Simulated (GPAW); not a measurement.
## Screening of a field by Sc2CS2 MXene monolayer

The cell holds 5 atoms: 2 S, 2 Sc and 1 C. Cell: a = 3.521 Å, b = 3.521 Å, c = 19.555 Å, α = 90.0°, β = 90.0°, γ = 120.0°. Vacuum lies along c.

```yaml
method: GPAW, PAW setups; slab in vacuum (and 2 further levels or steps)
program: GPAW 26.7.0
settings_of_one_run: mode pw, cutoff 500 eV, PBE, k mesh (12, 12), fermi-dirac smearing, smearing width 0.05 eV, nbands 160, dipole on, probe 4.8 Å, vac 7 Å
cost: 9 runs, 45 min in all on 1 thread of Arm Neoverse V2, shared host (the runs of this entry)
notes: The layer’s cell and atoms come from the relaxation; spin-orbit coupling and temperature are left out.
work_function_upper_and_lower_face: 6.843 and 6.835 eV
dipole_along_the_normal: -4.3e-4 e Å
induced_dipole_per_field: 0.445 e Å per V/Å
out_of_plane_polarisability_per_area_alpha_eps_0_a: 7.50 Å
```

The field induces 0.445 e Å per V/Å, a polarisable thickness α/(ε0 A) of 7.50 Å beside 5.56 Å between the outermost nuclei. A perfect conductor would give the distance between its two image planes; a dielectric of thickness t gives t(1 - 1/ε). The induced dipole is linear in the field over this range.

[Logs are printed without paths, hosts, clocks, repeated set-up lines and the standing remarks that a program may print on its own settings, such as how far it seeks lower states.]

[Hosts, paths, dates, database ids (printed as entryN), source tags and the programs' standing remarks are cut or masked in the printed files.]
